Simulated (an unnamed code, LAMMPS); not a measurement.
# Gaps and forces of glassy 68GeO2-32ZnO (mol %) (91 atoms) up the ladder of functionals, part 2 of 2

Wanted: a ladder of functionals for glassy 68GeO2-32ZnO (mol %) (91 atoms) at one geometry.

unnamed code; Kohn-Sham DFT, PBE, PAW (set soft_2), plane waves.

The cell: 23 Ge, 11 Zn and 57 O. The quench rate of 50 K/ps far exceeds what a furnace or splat quench reaches. The starting topology of bonds comes from the classical model. The Brillouin zone is sampled at Γ only, in a cell whose shortest periodic width is 11 Å.

So far. Step 8 (Functional PBEsol): Forces differ from the reference by 82 meV/Å r.m.s., 9.1 % of their size; the pressure by -4.2 GPa and the gap by -0.048 eV. Step 9 (Changed: scf.convergence.dr2_threshold = 1e-09 and …): Forces differ from the reference by 0.008 meV/Å r.m.s., 8.0e-4 % of their size.

## 11. The reference in detail

With the settings judged, the reference run is read for its physics.

Neighbours are counted within 2.08 Å (O-Ge), 2.48 Å (O-Zn).

Length of the force by element and coordination:

| element | coordination | atoms | mean length of the force (eV/Å) | spread | least | most |
| --- | --- | --- | --- | --- | --- | --- |
| Ge | all | 23 | 1.38 | 0.565 | 0.44 | 2.54 |
| Ge | 4 | 22 | 1.42 | 0.540 | 0.621 | 2.54 |
| Ge | 5 | 1 | 0.44 | 0 | 0.44 | 0.44 |
| O | all | 57 | 1.56 | 0.535 | 0.548 | 2.80 |
| O | 2 | 35 | 1.50 | 0.549 | 0.548 | 2.48 |
| O | 3 | 21 | 1.70 | 0.452 | 1.06 | 2.80 |
| O | 4 | 1 | 0.600 | 0 | 0.600 | 0.600 |
| Zn | all | 11 | 1.06 | 0.502 | 0.359 | 1.78 |
| Zn | 3 | 1 | 1.38 | 0 | 1.38 | 1.38 |
| Zn | 4 | 9 | 1.10 | 0.490 | 0.388 | 1.78 |
| Zn | 5 | 1 | 0.359 | 0 | 0.359 | 0.359 |

Löwdin charges by element and coordination (they lack the spilled electrons, 0.052 e an atom on average):

| element | coordination | atoms | mean charge (e) | spread | least | most |
| --- | --- | --- | --- | --- | --- | --- |
| Ge | all | 23 | 1.61 | 0.046 | 1.47 | 1.68 |
| Ge | 4 | 22 | 1.62 | 0.0351 | 1.55 | 1.68 |
| Ge | 5 | 1 | 1.47 | 0 | 1.47 | 1.47 |
| O | all | 57 | -0.854 | 0.0972 | -1.08 | -0.721 |
| O | 2 | 35 | -0.812 | 0.0731 | -0.986 | -0.721 |
| O | 3 | 21 | -0.913 | 0.0891 | -1.04 | -0.777 |
| O | 4 | 1 | -1.08 | 0 | -1.08 | -1.08 |
| Zn | all | 11 | 1.48 | 0.0142 | 1.46 | 1.51 |
| Zn | 3 | 1 | 1.47 | 0 | 1.47 | 1.47 |
| Zn | 4 | 9 | 1.49 | 0.0146 | 1.46 | 1.51 |
| Zn | 5 | 1 | 1.49 | 0 | 1.49 | 1.49 |

States in the cell by windows of 1 eV, zero at the Fermi level; the larger projections on atomic orbitals stand beside the total:

| from (eV) | to (eV) | total | O p | Zn d | Ge p |
| --- | --- | --- | --- | --- | --- |
| -10 | -9 | 11.0 | 6.4 | 0.2 | 0.6 |
| -9 | -8 | 13.1 | 7.9 | 0.4 | 1.0 |
| -8 | -7 | 12.6 | 7.8 | 1.0 | 1.3 |
| -7 | -6 | 44.8 | 25.0 | 12.0 | 5.9 |
| -6 | -5 | 84.6 | 24.4 | 54.1 | 4.0 |
| -5 | -4 | 50.0 | 20.0 | 24.8 | 2.2 |
| -4 | -3 | 58.6 | 43.4 | 8.2 | 3.3 |
| -3 | -2 | 75.2 | 66.2 | 4.4 | 1.9 |
| -2 | -1 | 64.0 | 58.6 | 3.0 | 0.9 |
| -1 | 0 | 28.2 | 25.9 | 1.2 | 0.4 |
| 0 | 1 | 1.3 | 1.2 | 0.0 | 0.0 |
| 1 | 2 | 2.0 | 0.1 | 0.0 | 0.0 |
| 2 | 3 | 0.7 | 0.1 | 0.0 | 0.1 |
| 3 | 4 | 12.8 | 2.4 | 0.0 | 1.5 |
| 4 | 5 | 19.2 | 3.7 | 0.0 | 2.9 |

The curve was stored every 0.10 eV, coarse against its broadening of 0.08 eV, so these counts are rough.

With fixed occupations the program's Fermi level is the highest filled level; weight inside the gap is the broadening of levels at its edges.

Between -26 and -10 eV lie 353 more states.

The levels nearest the highest filled one (over half full), pooled over k-points and spins:

| level less the highest filled one (eV) | occupation |
| --- | --- |
| -0.506 | 2 |
| -0.486 | 2 |
| -0.431 | 2 |
| -0.367 | 2 |
| -0.126 | 2 |
| 0 | 2 |
| 1.38 | 0 |
| 3.00 | 0 |
| 3.17 | 0 |
| 3.29 | 0 |
| 3.38 | 0 |
| 3.68 | 0 |

Valence density in the ac plane at fractional y = 0.071, with atoms of Ge and Zn and O within 0.2 Å of it. It is the smooth field of the valence electrons, not physical close to the nuclei.

Values in e/Å³, 13 rows by 16 columns, each cell a mean:
```
 0  0  0  0  0  0  0  1  0  0  4  4  1  2  0  0
 0  0  0  0  0  0  0  0  0  0  0  1  7 16  0  0
 1  1  0  0  0  0  0  0  0  0  0  0  1  1  0  0
 3  4  0  0  0  0  0  1  0  0  0  0  1  1  0  0
 0  0  0  0  0  0  0  0  0  0  0  0  1  1  0  0
 0  0  0  0  0  0  0  0  0  0  0  1 11  4  0  0
 0  0  0  0  0  0  0  0  0  0  0  0  1  0  0  0
 0  0  0  0  1  2  1  0  0 13  6  0  0  0  0  0
 0  0  0  0  0  1  0  0  0  3  2  0  0  0  0  1
 0  0  0  0  0  0  0  0  0  3  2  0  0  0  0  0
 0  0  0  2  5  1  0  0  0  3  2  0  0  0  0  1
 0  0  0  1  2  1  0  1  0  1  1  0  0  0  0  0
 0  0  0  0  0  0  1  4  1  1  1  1  0  0  0  0
```
Columns run along a (11.0 Å), rows up along c (11.0 Å). Atoms in or near the plane, at fractional coordinates: Ge at (0.81, 0.88), Zn at (0.61, 0.40), O at (0.61, 0.22), O at (0.68, 0.96), O at (0.26, 0.17), O at (0.06, 0.74).

Electrostatic potential energy in the ac plane at fractional y = 0.071, with atoms of Ge and Zn and O within 0.2 Å of it. With pseudopotentials it is smooth inside the atoms' cores, unlike the true potential.

Ten even steps from '_' (-33 eV) to '@' (11 eV), each cell a mean:
```
@@@@@@@@@@@@@@@@@@@@@@@@@@##**##%%%%%%++______****++**%%@@@@@@
@@@@@@@@@@@@@@@@@@@@@@@@@@@@%%%%%%%%@@##::..::==..__..==%%@@@@
@@%%%%%%@@@@@@@@@@@@@@@@@@@@%%%%%%@@@@@@%%##**::______::##%%@@
@@@@%%@@@@@@@@@@@@@@%%%%%%@@@@@@@@@@@@@@@@@@##==..__..==##@@@@
@@####%%@@@@@@@@%%%%####%%%%@@@@@@@@@@@@@@@@%%##++==**##%%@@@@
++____==@@@@@@@@%%##++**##%%%%@@@@@@@@@@@@@@@@%%++==%%@@@@@@@@
==____--@@@@@@@@@@%%##%%%%%%@@@@@@@@@@@@@@@@@@%%++==%%@@@@@@@@
%%++++%%@@@@@@@@@@@@@@@@@@@@@@@@@@@@@@@@@@@@@@%%%%%%@@@@@@@@@@
@@@@@@@@@@@@@@@@@@@@@@@@@@@@@@@@@@@@@@@@@@@@##++====##%%@@@@@@
@@@@@@@@@@@@@@@@@@@@@@@@@@@@@@@@@@@@@@@@@@%%++..____--##@@@@@@
@@@@@@@@@@@@@@@@@@@@@@@@@@@@@@@@@@@@@@@@@@%%==..____--##@@@@@@
@@@@@@@@@@@@@@@@@@%%%%%%%%@@@@@@@@@@@@%%%%%%##==::--**%%@@@@@@
@@@@@@@@@@@@@@@@@@%%####%%@@@@@@%%##++++**%%%%%%%%%%%%@@@@@@@@
%%@@@@@@@@@@@@@@%%**--==%%@@@@@@##::____::**%%@@@@@@@@@@%%%%%%
**%%@@@@@@@@@@@@@@++..--%%@@@@%%**..____..++%%@@@@@@@@%%##**++
++##%%@@@@@@@@@@@@%%##%%@@@@@@@@%%==::::==##@@@@@@@@@@%%##==--
##%%@@@@@@@@@@%%%%%%@@@@@@@@@@@@@@%%##**%%@@@@@@@@@@@@%%%%****
%%@@@@@@@@@@@@%%%%%%@@@@@@@@@@@@@@##::..++@@@@@@@@@@@@@@@@%%%%
@@@@@@@@@@@@%%++==**@@@@@@@@@@@@@@==____..@@@@@@@@@@@@@@@@@@@@
@@@@@@@@@@@@**____..##@@@@@@@@@@@@##::..++@@@@@@@@@@@@@@@@%%%%
@@@@@@@@@@@@##..__::%%@@@@@@@@@@%%**====##%%@@@@@@@@@@@@@@%%%%
@@@@@@@@@@@@@@%%####%%%%@@%%##%%**--..::++%%@@@@@@@@@@@@@@@@@@
@@@@@@@@@@@@@@@@%%####%%##::..--**==::--++%%@@@@@@@@@@@@@@@@@@
@@@@@@@@@@@@@@@@%%%%%%%%##..__..####****--::++%%@@%%@@@@@@@@@@
```
Columns run along a (11.0 Å; values clipped at the 3rd and 97th percentile), rows up along c (11.0 Å). Atoms in or near the plane, at fractional coordinates: Ge at (0.81, 0.88), Zn at (0.61, 0.40), O at (0.61, 0.22), O at (0.68, 0.96), O at (0.26, 0.17), O at (0.06, 0.74).

Mean Löwdin charges: Ge +1.61, O -0.85, Zn +1.48 e (they miss 0.60 % of the electrons, so they add up to more than the cell's charge).

## 12. Local order

These statistics describe the geometry on which the runs were made.

Density 4.07 g/cm³, 14.81 Å³ an atom.

Pair distribution functions g(r), in bins of 0.2 Å:

| r (Å) | total | O-O | O-Ge | O-Zn | Ge-Ge | Ge-Zn | Zn-Zn |
| --- | --- | --- | --- | --- | --- | --- | --- |
| 1.60 | 0.60 | 0.00 | 1.90 | 0.00 | 0.00 | 0.00 | 0.00 |
| 1.80 | 3.46 | 0.00 | 10.68 | 0.49 | 0.00 | 0.00 | 0.00 |
| 2.00 | 1.21 | 0.00 | 0.11 | 7.71 | 0.00 | 0.00 | 0.00 |
| 2.20 | 0.19 | 0.00 | 0.17 | 0.88 | 0.00 | 0.00 | 0.00 |
| 2.40 | 0.02 | 0.00 | 0.00 | 0.16 | 0.00 | 0.00 | 0.00 |
| 2.60 | 0.61 | 1.47 | 0.00 | 0.13 | 0.00 | 0.00 | 1.24 |
| 2.80 | 1.62 | 3.85 | 0.10 | 0.21 | 0.00 | 0.27 | 2.35 |
| 3.00 | 0.95 | 1.80 | 0.14 | 0.46 | 0.22 | 1.43 | 2.04 |
| 3.20 | 0.94 | 1.00 | 0.16 | 0.42 | 2.92 | 3.10 | 4.37 |
| 3.40 | 1.04 | 0.66 | 0.67 | 1.10 | 3.71 | 2.40 | 1.55 |
| 3.60 | 0.87 | 0.71 | 0.72 | 1.19 | 0.48 | 2.50 | 0.00 |
| 3.80 | 0.73 | 0.60 | 1.09 | 0.59 | 0.28 | 0.29 | 1.28 |
| 4.00 | 1.00 | 0.68 | 1.40 | 1.67 | 0.00 | 0.52 | 0.56 |
| 4.20 | 1.15 | 0.67 | 1.82 | 1.41 | 0.47 | 1.20 | 0.00 |
| 4.40 | 1.23 | 0.90 | 1.88 | 1.06 | 0.94 | 0.97 | 0.00 |
| 4.60 | 1.23 | 0.87 | 1.59 | 1.98 | 0.86 | 0.40 | 0.41 |
| 4.80 | 0.99 | 1.00 | 1.06 | 1.04 | 1.06 | 0.37 | 0.77 |
| 5.00 | 0.93 | 1.03 | 0.72 | 0.86 | 1.39 | 1.02 | 1.07 |
| 5.20 | 1.01 | 1.31 | 0.83 | 0.63 | 1.42 | 0.79 | 0.32 |
| 5.40 | 1.12 | 1.54 | 0.54 | 0.68 | 1.68 | 1.60 | 2.74 |

Bonds by pair of elements; cutoffs follow the first minimum of g(r), held within bounds set by covalent radii, and pairs that aren't listed don't count as bonded:

| pair A-B | cutoff (Å) | bonds | mean length (Å) | spread (Å) | shortest (Å) | B about A | A about B |
| --- | --- | --- | --- | --- | --- | --- | --- |
| O-Ge | 2.08 | 93 | 1.73 | 0.043 | 1.66 | 1.63 | 4.04 |
| O-Zn | 2.48 | 44 | 2.03 | 0.097 | 1.87 | 0.772 | 4 |

How many atoms have how many bonded neighbours:

| element | mean | 2 | 3 | 4 | 5 |
| --- | --- | --- | --- | --- | --- |
| Ge | 4.04 | 0 | 0 | 22 | 1 |
| O | 2.40 | 35 | 21 | 1 | 0 |
| Zn | 4 | 0 | 1 | 9 | 1 |

Oxygen atoms by the number of network formers (Si, P, Ge, B, Al, As, Ga) bound to them:

| network formers bound to O | O atoms | per cent |
| --- | --- | --- |
| 0 | 0 | 0 |
| 1 | 21 | 36.8 |
| 2 | 36 | 63.2 |

Network units: each former by its oxygen neighbours and how many of them bridge to another former:

| former | O neighbours | bridging O | atoms |
| --- | --- | --- | --- |
| Ge | 4 | 2 | 6 |
| Ge | 4 | 3 | 6 |
| Ge | 4 | 4 | 10 |
| Ge | 5 | 2 | 1 |

Rings of the network by King's shortest-path rule, up to 12 atoms, one path for each pair of neighbours; H, halogens, alkali and alkaline-earth atoms are left out, and the last column divides by all other atoms, bonded or not:

| ring size (atoms) | rings | per network atom |
| --- | --- | --- |
| 4 | 7 | 0.077 |
| 6 | 13 | 0.143 |
| 8 | 22 | 0.242 |
| 10 | 34 | 0.374 |
| 12 | 25 | 0.275 |

First main peaks of g(r), for some of the pairs, lie near 2.8 Å (O-O), 1.7 Å (O-Ge), 2.0 Å (O-Zn), 3.3 Å (Ge-Ge) and 3.2 Å (Ge-Zn). Counting bonds as in the table, 96 % of Ge atoms have 4, 61 % of O atoms have 2 and 82 % of Zn atoms have 4 bonded neighbours. Counting bonds to Ge alone, not to Zn, 63 % of the oxygens join two of these atoms and 37 % one. The commonest Ge unit has 4 oxygens, 4 of them shared with other formers (10 of 23 atoms). Rings of 10 atoms are the most common (34 % of those counted); sizes run from 4 to 12, where the search stops.

A closer look about O42, whose charge lies farthest from its element's mean: 17 atoms, nearest first, numbered in the order of the input, with positions taken from that point.

| atom | x | y | z | distance (Å) | bonds | Löwdin charge (e) | Fx | Fy | Fz (eV/Å) |
| --- | --- | --- | --- | --- | --- | --- | --- | --- | --- |
| O42 | 0.00 | 0.00 | 0.00 | 0.00 | 4 | -1.08 | -0.33 | 0.40 | 0.30 |
| Ge8 | 1.41 | -1.17 | -0.45 | 1.89 | 5 | 1.47 | -0.25 | -0.30 | 0.20 |
| Zn32 | 0.33 | 1.35 | 1.41 | 1.98 | 4 | 1.48 | 0.36 | 0.41 | 0.43 |
| Zn24 | -1.32 | -1.45 | 0.53 | 2.03 | 4 | 1.47 | -0.57 | -0.47 | 0.40 |
| Zn29 | -1.66 | 1.05 | -0.53 | 2.03 | 4 | 1.48 | -0.77 | 0.26 | -1.33 |
| O56 | 0.31 | -2.55 | 0.08 | 2.57 | 3 | -1.02 | -0.80 | -0.76 | 0.22 |
| O54 | 2.42 | 0.20 | -1.14 | 2.68 | 3 | -0.78 | 0.24 | -0.78 | -0.75 |
| O35 | 2.15 | -1.11 | 1.23 | 2.72 | 3 | -0.99 | 0.35 | 0.02 | 1.00 |
| O68 | -1.49 | 2.15 | 1.12 | 2.84 | 3 | -0.99 | 0.96 | -0.90 | -1.61 |
| O57 | 0.87 | -1.48 | -2.27 | 2.85 | 3 | -0.81 | 1.41 | 0.82 | 0.42 |
| O43 | -2.96 | -0.46 | 0.10 | 3.00 | 3 | -0.98 | 1.47 | -0.22 | -0.11 |
| Zn27 | 0.73 | -1.35 | 2.63 | 3.04 | 4 | 1.46 | -0.13 | -0.36 | -0.06 |
| O46 | 2.34 | 1.94 | 0.83 | 3.15 | 3 | -0.82 | -1.00 | -0.90 | -0.39 |
| O38 | -1.61 | 1.25 | -2.45 | 3.18 | 2 | -0.96 | 0.18 | 1.12 | 1.53 |
| Ge17 | 2.39 | 1.94 | -1.02 | 3.24 | 4 | 1.56 | 0.39 | 0.81 | -1.33 |
| O55 | -1.17 | -1.80 | 2.43 | 3.25 | 3 | -1.04 | 1.56 | 0.69 | -1.22 |
| O67 | 0.47 | 0.57 | 3.25 | 3.33 | 3 | -0.97 | -0.23 | -0.30 | -1.45 |

The column of bonds counts only the pairs O-Ge within 2.08 Å, O-Zn within 2.48 Å; other neighbours, such as metal atoms beside each other in a compound, aren't counted, and periodic images can show an atom twice.

## 13. What came out

```yaml
free_energy_per_atom: -1842.0091 eV/atom
pressure: 6.625 GPa
r_m_s_force_component: 0.899 eV/Å
spacing_of_highest_filled_and_lowest_empty_level: 1.378 eV
wall_time_of_the_7_dft_runs: 24 min
```

**Reading.** In order of size, the gap is 1.28 eV (LDA), 1.33 eV (PBEsol), 1.38 eV (PBE), 1.90 eV (r2SCAN), 3.07 eV (HSE06) and 3.82 eV (PBE0). Among the changes of functional, dispersion, potentials or spin set against this reference, functional HSE06 moves the forces most, by 200 meV/Å r.m.s. (22 %). The gap changes by +1.69 eV with HSE06.

The highest filled and lowest empty levels differ by 1.38 eV (at Γ alone); a semilocal functional tends to put such gaps too low. In a disordered cell it changes from sample to sample, and tail or defect levels can set it. Counting bonds as in the table, 96 % of Ge atoms have 4, 61 % of O atoms have 2 and 82 % of Zn atoms have 4 bonded neighbours.

What to keep in mind: The geometry was minimised with a classical potential after classical dynamics and isn't relaxed at this level: its force components are 0.90 eV/Å r.m.s. The pressure of 6.6 GPa belongs to a cell and atoms that aren't relaxed at this level.

Wall times in the study that this comes from, which may hold more runs than are used here (Zn11Ge23O57, 91 atoms), on shared hosts:

| program | run | level | k-mesh | cutoff | hardware | runs | wall time |
| --- | --- | --- | --- | --- | --- | --- | --- |
| unnamed code | SCF and DOS | PBE | 1×1×1 | 420 eV | 4 threads of Arm Neoverse V1 | 2 | 32 to 37 s each |
| unnamed code | SCF and DOS | HSE06 | 1×1×1 | 420 eV | 4 threads of Arm Neoverse V1 | 1 | 10 min |
| unnamed code | SCF and DOS | r2SCAN | 1×1×1 | 500 eV | 4 threads of Arm Neoverse V1 | 1 | 77 s |
| unnamed code | SCF and DOS | LDA | 1×1×1 | 420 eV | 4 threads of Arm Neoverse V1 | 1 | 33 s |
| unnamed code | SCF and DOS | PBE0 | 1×1×1 | 420 eV | 4 threads of Arm Neoverse V1 | 1 | 10 min |
| unnamed code | SCF and DOS | PBEsol | 1×1×1 | 420 eV | 4 threads of Arm Neoverse V1 | 1 | 33 s |

[Logs are printed without paths, hosts, clocks, repeated set-up lines and the standing remarks that a program may print on its own settings, such as how far it seeks lower states.]

[Hosts, paths, dates, database ids (printed as entryN), source tags and the programs' standing remarks are cut or masked in the printed files.]
